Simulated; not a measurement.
# Scatterers in a linear Te chain, part 2 of 5

Wanted: T(E), conductance and thermopower of the chain with each of a few defects.

DFT PBE, plane waves, PAW; relaxation of a chain's period (the session's first sound run).

So far. Step 2 (The relaxed wire): The cell's length comes to 2.753 Å with no moment.

## 3. The perfect wire

This step: DFT PBE, plane waves, PAW; channels and complex bands of a perfect chain.

At the relaxed period the Bloch states of the perfect chain are found at each energy: those that move forward count the open channels, and those that decay describe how a disturbance dies away inside the wire itself. An energy step of 0.035 eV is under the 0.039 eV that the program asks for its thermal average at 300 K.

input.yaml

```yaml
crystal:
  lattice:
    - [7.5, 0.0, 0.0]
    - [0.0, 7.5, 0.0]
    - [0.0, 0.0, 2.7525237824]
  atoms:
    - { symbol: Te, position: [0.5, 0.5, 0.0] }
kpoints:
  mp_grid: { grid: [1, 1, 30] }
scf:
  occupations: { method: fermi_dirac, width: 0.05 }
hamiltonian:
  xc: pbe
output:
  transmission:
    e_range: [-2, 2]
    de: 0.035
    kmesh: [1, 1]
    reduced_basis: true
    leads: [[0, 0]]
```

On the command line:

```sh
dft run input.yaml --threads 4 --pin off --max-ram 8192MiB --backend cpu --events-out ev --progress --plain --runs-dir out
```

Numbers of over 12 decimals in the logs are rounded to 6 here.

Log:

```text
[...]
Crystal: 1 atoms, lattice volume = 154.829 Å³
Basis set: ecut = 420 eV, 3089 PW (Γ)
Bands: 12, of which v1, the nominal top of the filled ones, is band 8 counted from 1 (7 counted from 0)
Symmetry: 16 space group operations
[...]
k-points: 16 of 30
[...]
SCF iter   1: F=—  HF=-6979.311880 eV  |F-HF|=—  |Δ(HF+E_count)|=         —  Δρ=1.61e-3  dr2=1.79e-2  ethr=1.77e-3  ⟨swp⟩=6.6  Hψ=1391  notcnv=0
[...]
SCF iter   6: F=-6979.310277 eV  HF=-6979.310277 eV  |F-HF|=1.72e-8  |Δ(HF+E_count)|=   1.98e-8  Δρ=4.12e-6  dr2=4.49e-8  ethr=6.25e-10  ⟨swp⟩=3.9  Hψ=959  notcnv=0
SCF 1 converged in 6 iterations: F = -6979.310277 eV  dr2 = 4.49e-8
[...]
transmission: 4 of 24 steps passed
transmission: 8 of 24 steps passed
[...]
transmission: 24 of 24 steps passed
SCF converged after 6 iterations
Free energy (F): -6979.310277 eV
[...]
Internal energy: -6979.301903 eV  (E = F + TS)
E sigma→0 (E₀):  -6979.306090 eV
Entropy (-TS):   -0.008374 eV (-8.374 meV/atom)
Fermi energy:    -2.233113 eV
[...]
--- Band table (eV; the first three rows and the last of 16) ---
  k-point 0: bands = [... 4 lower, -38.7738, -14.3834, -4.6044, -4.6044, 1.3441, 2.8187, 3.9365, 4.6527]
  k-point 1: bands = [... 4 lower, -38.7737, -14.3614, -4.5824, -4.5824, 1.3651, 2.8403, 3.9575, 4.5563]
  k-point 2: bands = [... 4 lower, -38.7735, -14.2954, -4.5167, -4.5167, 1.4276, 2.9050, 3.8120, 4.0207]
  k-point 15: bands = [... 4 lower, -38.7656, -10.3921, -7.4166, -1.4494, -1.4494, 3.9112, 3.9112, 6.1911]
--- Transmission ---
  basis      : 497 plane waves across, 4 finite elements along
  points     : 1, standing for a mesh of 1 x 1
  filling    : by the input's occupations and mesh, since the crystals that have channels conduct as metals do. If one of these is a semiconductor, that mesh has misplaced its level
  energies   : 115 from -2.000000 to 1.990000 eV about the Fermi level, 0.035000 eV apart; the leads are filled to 0.000000 eV, and channels, transmission and decay are at -0.005000 eV
  crystal 0  : Te1, at the sites [0, 0], period 2.7525 Å: whole cells are its period
    offset         : up to 0.0000 Å between an atom of the period and one for which it stands
    filled         : 61.4 meV under the level at which it is neutral
    channels       : 3.000000e0 a spin
    conductance    : 4.1323e14 S/m² at 300 K; may be off by some 0.0 % by where its bands' edges are placed, 0.0 % from the distance to neutral
```

Wall time 5.3 s (4 threads of Intel Xeon Platinum 8488C (Sapphire Rapids), shared host); peak memory 0.51 GiB.

This step gave:

| Property | Result |
| --- | --- |
| energy at zero smearing | -6979.3061 eV |
| channels at the energy nearest the Fermi level, one spin | 3 |
| conductance of the lead as this run defines it | 3.000 G₀ |
| band gap | 0 eV |

Table of open channels of the lead, one spin by energy, zero at the Fermi level:

| energy (eV) | open channels of the lead, one spin |
| --- | --- |
| -2.000 | 3 |
| -1.895 | 3 |
| -1.790 | 3 |
| -1.685 | 3 |
| -1.615 | 3 |
| -1.510 | 3 |
| -1.405 | 3 |
| -1.300 | 3 |
| -1.195 | 3 |
| -1.090 | 3 |
| -0.985 | 3 |
| -0.915 | 3 |
| -0.810 | 3 |
| -0.705 | 3 |
| -0.600 | 3 |
| -0.495 | 3 |
| -0.390 | 3 |
| -0.285 | 3 |
| -0.215 | 3 |
| -0.110 | 3 |
| -0.005 | 3 |
| 0.100 | 3 |
| 0.205 | 3 |
| 0.310 | 3 |
| 0.415 | 3 |
| 0.485 | 3 |
| 0.590 | 3 |
| 0.695 | 3 |
| 0.800 | 1 |
| 0.905 | 1 |
| 1.010 | 1 |
| 1.115 | 1 |
| 1.185 | 1 |
| 1.290 | 1 |
| 1.395 | 1 |
| 1.500 | 1 |
| 1.605 | 1 |
| 1.710 | 1 |
| 1.815 | 1 |
| 1.885 | 1 |

The slowest values at each energy, most degenerate partners merged, listed up to 1.5 1/Å. Im kz of the slowest decaying states against energy, zero at the Fermi level:

| energy (eV) | decay 1 (Å⁻¹) | decay 2 (Å⁻¹) | decay 3 (Å⁻¹) | decay 4 (Å⁻¹) |
| --- | --- | --- | --- | --- |
| -2.000 | 1.22 | 1.37 | 1.50 | 1.50 |
| -1.790 | 1.20 | 1.35 | 1.48 | 1.48 |
| -1.615 | 1.18 | 1.34 | 1.46 | 1.47 |
| -1.405 | 1.16 | 1.32 | 1.44 | 1.45 |
| -1.195 | 1.13 | 1.29 | 1.42 | 1.43 |
| -0.985 | 1.11 | 1.27 | 1.40 | 1.41 |
| -0.810 | 1.09 | 1.25 | 1.38 | 1.40 |
| -0.600 | 1.06 | 1.23 | 1.36 | 1.38 |
| -0.390 | 1.03 | 1.21 | 1.34 | 1.36 |
| -0.215 | 1.01 | 1.19 | 1.32 | 1.35 |
| -0.005 | 0.981 | 1.16 | 1.30 | 1.33 |
| 0.205 | 0.952 | 1.14 | 1.28 | 1.31 |
| 0.415 | 0.922 | 1.11 | 1.26 | 1.29 |
| 0.590 | 0.896 | 1.09 | 1.24 | 1.27 |
| 0.800 | 0.0370 | 0.864 | 1.07 | 1.21 |
| 1.010 | 0.134 | 0.831 | 1.04 | 1.19 |
| 1.185 | 0.173 | 0.802 | 1.02 | 1.17 |
| 1.395 | 0.207 | 0.766 | 0.990 | 1.14 |
| 1.605 | 0.232 | 0.728 | 0.961 | 1.12 |
| 1.815 | 0.251 | 0.688 | 0.931 | 1.09 |

By hand: the program gives 4.1323 × 10^14 S/m² over the cell's cross-section of 56.25 Å² = 5.625 × 10^-19 m², so one cell conducts 2.324 × 10^-4 S. Divided by G0 = 2e²/h = 7.748 × 10^-5 S this is 3.00 G0, a resistance of 4.30 kΩ.

At the computed energy nearest the Fermi level there are 3 channels a spin, and the thermal average gives 3.00 G₀.

## 4. Relaxation of the scattering region, 12 atoms, defect one Te replaced by Sr

This step: DFT PBE, plane waves, PAW; relaxation of a junction in a chain, ends held.

System of this step: linear Te chain, one Te replaced by Sr. The cell holds 12 atoms: 11 Te and 1 Sr. Cell: a = 7.500 Å, b = 7.500 Å, c = 34.056 Å, α = 90.0°, β = 90.0°, γ = 90.0°. Regions: held atoms, 7 atoms (7 Te); free atoms, 5 atoms (4 Te and 1 Sr). Vacuum lies along a and b. The structure's axis is c.

5 atoms at the defect are free to relax, while 7 stay where the perfect chain has them, so that the ends still repeat as a lead.

input.yaml

```yaml
crystal:
  lattice:
    - [7.5, 0.0, 0.0]
    - [0.0, 7.5, 0.0]
    - [0.0, 0.0, 34.0562853885]
  atoms:
    - { symbol: Te, position: [0.5, 0.5, 0.0] }
    - { symbol: Te, position: [0.5, 0.5, 0.080822784] }
    - { symbol: Te, position: [0.5, 0.5, 0.161645567] }
    - { symbol: Te, position: [0.5, 0.5, 0.242468351] }
    - { symbol: Te, position: [0.5, 0.5, 0.323291134] }
    - { symbol: Te, position: [0.5, 0.5, 0.404113918] }
    - { symbol: Sr, position: [0.5, 0.5, 0.5] }
    - { symbol: Te, position: [0.5, 0.5, 0.595886082] }
    - { symbol: Te, position: [0.5, 0.5, 0.676708866] }
    - { symbol: Te, position: [0.5, 0.5, 0.757531649] }
    - { symbol: Te, position: [0.5, 0.5, 0.838354433] }
    - { symbol: Te, position: [0.5, 0.5, 0.919177216] }
kpoints:
  mp_grid: { grid: [1, 1, 2] }
scf:
  occupations: { method: fermi_dirac, width: 0.05 }
hamiltonian:
  xc: pbe
relax:
  constraints: [{ sites: [0, 1, 2, 3, 9, 10, 11] }]
  f_tol: 0.03
  max_steps: 40
```

Log:

```text
[...]
Crystal: 12 atoms, lattice volume = 1915.666 Å³
Basis set: ecut = 420 eV, 37473 PW (Γ), exchange–correlation on 108×108×480 points (8 copies of the dense FFT grid, shifted against one another)
Bands: 112, of which v1, the nominal top of the filled ones, is band 93 counted from 1 (92 counted from 0)
Symmetry: 16 space group operations
[...]
k-points: 2
[...]
SCF iter   1: F=—  HF=-80317.267817 eV  |F-HF|=—  |Δ(HF+E_count)|=         —  Δρ=3.49e-3  dr2=6.16e0  ethr=1.77e-3  ⟨swp⟩=12.5  Hψ=1106  notcnv=0
[...]
SCF iter  10: F=-80317.129284 eV  HF=-80317.129288 eV  |F-HF|=3.58e-6  |Δ(HF+E_count)|=   1.59e-6  Δρ=7.14e-6  dr2=4.51e-6  ethr=1.21e-8  ⟨swp⟩=4.5  Hψ=667  notcnv=0
SCF 1 converged in 10 iterations: F = -80317.129284 eV  dr2 = 4.51e-6
[...]
relax step   1: F+E_penalty+E_count = -80317.12928417 eV  Δ(F+E_penalty+E_count) = +0.000e0 eV  max|allowed force component| = 1.256e0 eV/Å  Δτ_max = 0.0000 Å  (10 SCF iters, dr2 threshold 2.25e-5 eV, accepted)
[...]
SCF iter   8: F=-80317.354128 eV  HF=-80317.354178 eV  |F-HF|=4.98e-5  |Δ(HF+E_count)|=   1.78e-5  Δρ=2.59e-5  dr2=5.73e-5  ethr=5.30e-8  ⟨swp⟩=3.5  Hψ=748  notcnv=0
SCF 2 converged in 8 iterations: F = -80317.354128 eV  dr2 = 5.73e-5
[...]
relax step   2: F+E_penalty+E_count = -80317.35412819 eV  Δ(F+E_penalty+E_count) = -2.248e-1 eV  max|allowed force component| = 1.309e-1 eV/Å  Δτ_max = 0.1844 Å  (8 SCF iters, dr2 threshold 9.86e-5 eV, accepted)
SCF iter   1: F=—  HF=-80317.359223 eV  |F-HF|=—  |Δ(HF+E_count)|=         —  Δρ=2.88e-4  dr2=3.43e-2  ethr=1.03e-4  ⟨swp⟩=4.0  Hψ=334  notcnv=0  defer=14
[...]
SCF iter   8: F=-80317.357213 eV  HF=-80317.357214 eV  |F-HF|=2.88e-7  |Δ(HF+E_count)|=   4.16e-8  Δρ=2.54e-6  dr2=3.77e-7  ethr=5.76e-10  ⟨swp⟩=4.0  Hψ=767  notcnv=0
SCF 3 converged in 8 iterations: F = -80317.357213 eV  dr2 = 3.77e-7
relax step   3: F+E_penalty+E_count = -80317.35721339 eV  Δ(F+E_penalty+E_count) = -3.085e-3 eV  max|allowed force component| = 2.066e-2 eV/Å  Δτ_max = 0.0139 Å  (8 SCF iters, dr2 threshold 1.07e-6 eV, accepted)
[...]
SCF iter   4: F=-80317.357214 eV  HF=-80317.357214 eV  |F-HF|=2.48e-8  |Δ(HF+E_count)|=   2.37e-9  Δρ=6.51e-7  dr2=2.69e-8  ethr=5.38e-11  ⟨swp⟩=4.0  Hψ=643  notcnv=0
SCF 4 converged in 4 iterations: F = -80317.357214 eV  dr2 = 2.69e-8
relax step   4: F+E_penalty+E_count = -80317.35721366 eV  Δ(F+E_penalty+E_count) = -2.753e-7 eV  max|allowed force component| = 2.065e-2 eV/Å  Δτ_max = 0.0000 Å  (4 SCF iters, accepted)
SCF converged after 4 iterations
Free energy (F): -80317.357214 eV
[...]
Internal energy: -80317.202229 eV  (E = F + TS)
E sigma→0 (E₀):  -80317.279721 eV
Entropy (-TS):   -0.154985 eV (-12.915 meV/atom)
Fermi energy:    -2.059934 eV
[...]
--- Forces (eV/Å), atoms counted from 1 ---
  atom   1  Te    -0.00000000     0.00000000     0.00000000
  atom   2  Te     0.00000000     0.00000000    -0.04434505
  atom   3  Te    -0.00000000     0.00000000     0.24365776
  atom   4  Te     0.00000000     0.00000000     0.37667373
  atom   5  Te     0.00000000     0.00000000    -0.02064855
  atom   6  Te    -0.00000000     0.00000000     0.00039117
  atom   7  Sr     0.00000000    -0.00000000     0.00000000
  atom   8  Te    -0.00000000    -0.00000000    -0.00039117
  atom   9  Te    -0.00000000     0.00000000     0.02064855
  atom  10  Te     0.00000000     0.00000000    -0.37667373
  atom  11  Te    -0.00000000    -0.00000000    -0.24365776
  atom  12  Te     0.00000000     0.00000000     0.04434505
  max |Σ_I F_I| component: 2.78e-17 eV/Å
--- Relaxed structure (4 steps of the walk, 4 accepted, 0 SCFs on fresh bases) ---
  F+E_penalty+E_count = -80317.35721366 eV   max|allowed force component| = 2.065e-2 eV/Å
  atoms:
    - { symbol: Te, position: [0.5, 0.5, 0.0] }
    - { symbol: Te, position: [0.5, 0.5, 0.080823] }
    - { symbol: Te, position: [0.5, 0.5, 0.161645567] }
    - { symbol: Te, position: [0.5, 0.5, 0.242468351] }
    - { symbol: Te, position: [0.5, 0.5, 0.325168] }
    - { symbol: Te, position: [0.5, 0.5, 0.409782] }
    - { symbol: Sr, position: [0.5, 0.5, 0.5] }
    - { symbol: Te, position: [0.5, 0.5, 0.590218] }
    - { symbol: Te, position: [0.5, 0.5, 0.674832] }
    - { symbol: Te, position: [0.5, 0.5, 0.757531649] }
    - { symbol: Te, position: [0.5, 0.5, 0.838354] }
    - { symbol: Te, position: [0.5, 0.5, 0.919177216] }
```

Wall time 15 s (4 threads); peak memory 2.5 GiB.

Relaxation path:

| step | energy less that of the first step (eV) | largest force component (eV/Å) |
| --- | --- | --- |
| 1 | 0.0000 | 1.2559 |
| 2 | -0.2248 | 0.1309 |
| 3 | -0.2279 | 0.0207 |
| 4 | -0.2279 | 0.0206 |

Forces are held to the 16 operations that the run works with; a distortion that breaks them can't arise in this run.

The atoms that moved most (Å):

| atom | dx | dy | dz | length |
| --- | --- | --- | --- | --- |
| Te6 | 0.000 | 0.000 | 0.193 | 0.193 |
| Te8 | 0.000 | 0.000 | -0.193 | 0.193 |
| Te9 | 0.000 | 0.000 | -0.064 | 0.064 |
| Te5 | 0.000 | 0.000 | 0.064 | 0.064 |

This step gave:

```yaml
energy_at_zero_smearing: -80317.2797 eV
```

The largest force component on a free atom ends at 0.021 eV/Å, under the limit of 0.03. Sr ends nearest to Te at 3.07 Å and Te at 3.07 Å.

(Part 2 of 5 ends here.)

[Logs are printed without paths, hosts, clocks, repeated set-up lines and the standing remarks that a program may print on its own settings, such as how far it seeks lower states.]

[Hosts, paths, dates, database ids (printed as entryN), source tags and the programs' standing remarks are cut or masked in the printed files.]
